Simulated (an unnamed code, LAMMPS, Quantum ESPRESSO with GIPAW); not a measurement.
# P4AlNa3Li3F9O10: which units give the 17O lines?

The model is a fluorophosphate glass of 30 atoms, P4AlNa3Li3F9O10, relaxed by DFT. Its 17O parameters were calculated by GIPAW (PBE, shifts against liquid water), field gradients by PAW.

Simulated spectrum: 17O fast MAS, 9.4 T (54.3 MHz), central transition to second order, lines broadened by 12 ppm; rigid lattice, with dipolar and J couplings and satellite transitions left out.

δ (ppm), intensity and a bar:
```
      195       0.00 
      178       0.00 
      160       0.00 
      143       0.00 
      125       0.04 #
      107       0.09 ###
       90       0.16 #####
       72       0.36 ###########
       54       0.90 ###########################
       44       1.00 ##############################
       37       0.95 #############################
       19       0.89 ###########################
        2       0.93 ############################
      -16       0.78 #######################
      -34       0.69 #####################
      -51       0.47 ##############
      -69       0.30 #########
      -86       0.21 ######
     -104       0.19 ######
     -122       0.18 #####
     -139       0.12 ####
     -157       0.12 ####
     -174       0.11 ###
     -192       0.03 #
     -210       0.02 #
     -227       0.01 
     -245       0.01 
     -263       0.01 
     -280       0.01 
     -298       0.01 
     -315       0.01 
     -333       0.00 
     -351       0.00 
     -368       0.00 
     -386       0.00 
     -403       0.00 
     -420       0.00
```

Well-separated maxima, weaker and overlapping ones left out (ppm: height): 44: 1.00.

| line | δ_iso (ppm) | span on the shift scale (ppm) | \|C_Q\| (MHz) | η_Q |
| --- | --- | --- | --- | --- |
| 1 | 143.0 | 113.3 | 7.64 | 0.41 |
| 2 | 125.1 | 118.0 | 9.68 | 0.06 |
| 3 | 122.3 | 117.1 | 9.12 | 0.28 |
| 4 | 120.9 | 76.7 | 7.88 | 0.69 |
| 5 | 105.5 | 102.1 | 6.58 | 0.76 |
| 6 | 89.0 | 73.4 | 6.42 | 0.30 |
| 7 | 84.5 | 68.0 | 5.29 | 0.14 |
| 8 | 80.0 | 74.3 | 5.39 | 0.30 |
| 9 | 78.7 | 74.8 | 6.21 | 0.12 |
| 10 | 78.1 | 73.5 | 6.35 | 0.40 |

Which structural unit stands behind each line?

In the model: bridging P-O-P: lines 1, 2, 3, 4; non-bridging P-O: lines 5, 7, 8; bridging Al-O-P: lines 6, 9, 10. Some classes lie closer than the error of the calculation, or overlap, so these parameters alone don't settle every line.

| atom | surroundings | further | mean bond (Å) | bridge angle (°) | δ_iso (ppm) |
| --- | --- | --- | --- | --- | --- |
| O25 | bridging P-O-P | - | 1.696 | 125 | 143.0 |
| O23 | bridging P-O-P | - | 1.624 | 141 | 125.1 |
| O21 | bridging P-O-P | - | 1.615 | 130 | 122.3 |
| O28 | bridging P-O-P | near 1 Na | 1.631 | 122 | 120.9 |
| O22 | non-bridging P-O | near 1 Li, 1 Na | 1.506 | - | 105.5 |
| O26 | bridging Al-O-P | - | 1.714 | 138 | 89.0 |
| O27 | non-bridging P-O | near 2 Na | 1.490 | - | 84.5 |
| O29 | non-bridging P-O | near 2 Na | 1.485 | - | 80.0 |
| O30 | bridging Al-O-P | near 1 Na | 1.732 | 129 | 78.7 |
| O24 | bridging Al-O-P | near 1 Li | 1.725 | 135 | 78.1 |

Non-bridging oxygens have smaller couplings than bridging ones (mean P_Q 6.0 against 7.8 MHz), as their bonds to the modifiers are more ionic. The shares of structural units belong to this one small cell, cooled at 10 K/ps, and are not those of a real glass. In tests on four oxide crystals this set-up gave field gradients 4 to 9 % above those of a second PAW code at oxygen, and 6 % below at Al in corundum. The k mesh (2×2×2, shifted) is coarse and was not converged for this cell. The reference line of 17O has a scatter of 5.0 ppm.

Measured cost of this study's runs, whether or not they are used above (PBE, Na3Li3AlP4O10F9, 30 atoms, k-mesh 2×2×2), on shared hosts:

| program | run | cutoff | hardware | wall time |
| --- | --- | --- | --- | --- |
| unnamed code | SCF and fields at the nuclei | 420 eV | 4 threads of Arm Neoverse V1 | 15 s |

Each time is that of one step. Some steps read the files of earlier runs, which need not all be listed here.

[Logs are printed without paths, hosts, clocks, repeated set-up lines and the standing remarks that a program may print on its own settings, such as how far it seeks lower states.]

[Hosts, paths, dates, database ids (printed as entryN), source tags and the programs' standing remarks are cut or masked in the printed files.]

[Where a shifted k mesh is named, it is that of the shielding runs; field gradients and relaxations by the unnamed code can have run on the unshifted mesh.]

[This study's Quantum ESPRESSO runs used a patched development version (8.0dev).]
